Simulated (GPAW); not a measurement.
Entries from a set of simulations; values are calculated unless marked as measured.

```cif
data_si2as4w
_symmetry_space_group_name_H-M 'P 1'
_symmetry_Int_Tables_number 1
_cell_length_a 3.6140
_cell_length_b 3.6140
_cell_length_c 27.9997
_cell_angle_alpha 90.000
_cell_angle_beta 90.000
_cell_angle_gamma 120.000
_cell_volume 316.71
loop_
_atom_site_label
_atom_site_type_symbol
_atom_site_fract_x
_atom_site_fract_y
_atom_site_fract_z
_atom_site_occupancy
As1 As 0.00000 0.00000 0.32143 1
Si2 Si 0.33333 0.66667 0.36163 1
As3 As 0.33333 0.66667 0.44655 1
W4 W 0.00000 0.00000 0.50000 1
As5 As 0.33333 0.66667 0.55345 1
Si6 Si 0.33333 0.66667 0.63837 1
As7 As 0.00000 0.00000 0.67857 1
_calc_subject 'Work function of WSi2As4 monolayer at several levels'
_calc_method 'GPAW, PAW setups; slab in vacuum (and 2 further levels or steps)'
_calc_program 'GPAW 26.7.0'
_calc_settings_of_one_run 'mode pw, cutoff 400 eV, PBE, k mesh (9, 9), fermi-dirac smearing, smearing width 0.05 eV, nbands 200, dipole on, probe 6.8 Å, vac 9 Å'
_calc_cost '10 runs, 55 min in all on 1 thread of Arm Neoverse V1, shared host (the runs of this entry)'
_calc_notes 'Work functions of a gapped slab move with the place of the Fermi level in the gap; over the runs without a planted fault the highest filled level on the mesh lies 4.58 (lcao) to 5.14 eV (vdW-DF2) under the upper vacuum level. The layer’s cell and atoms come from the relaxation; spin-orbit coupling and temperature are left out.'
_calc_work_function_upper_and_lower_face_fermi_level_placed_in_the_gap_by_the_smearing '4.440 and 4.454 eV'
_calc_ionisation_energy_from_the_upper_face_highest_filled_level_on_the_mesh '4.79 eV'
_calc_electron_affinity_from_the_upper_face_lowest_empty_kohn_sham_level_on_the_mesh '4.08 eV'
_calc_dipole_along_the_normal '7.2e-4 e Å'
```

[Logs are printed without paths, hosts, clocks, repeated set-up lines and the standing remarks that a program may print on its own settings, such as how far it seeks lower states.]

[Hosts, paths, dates, database ids (printed as entryN), source tags and the programs' standing remarks are cut or masked in the printed files.]
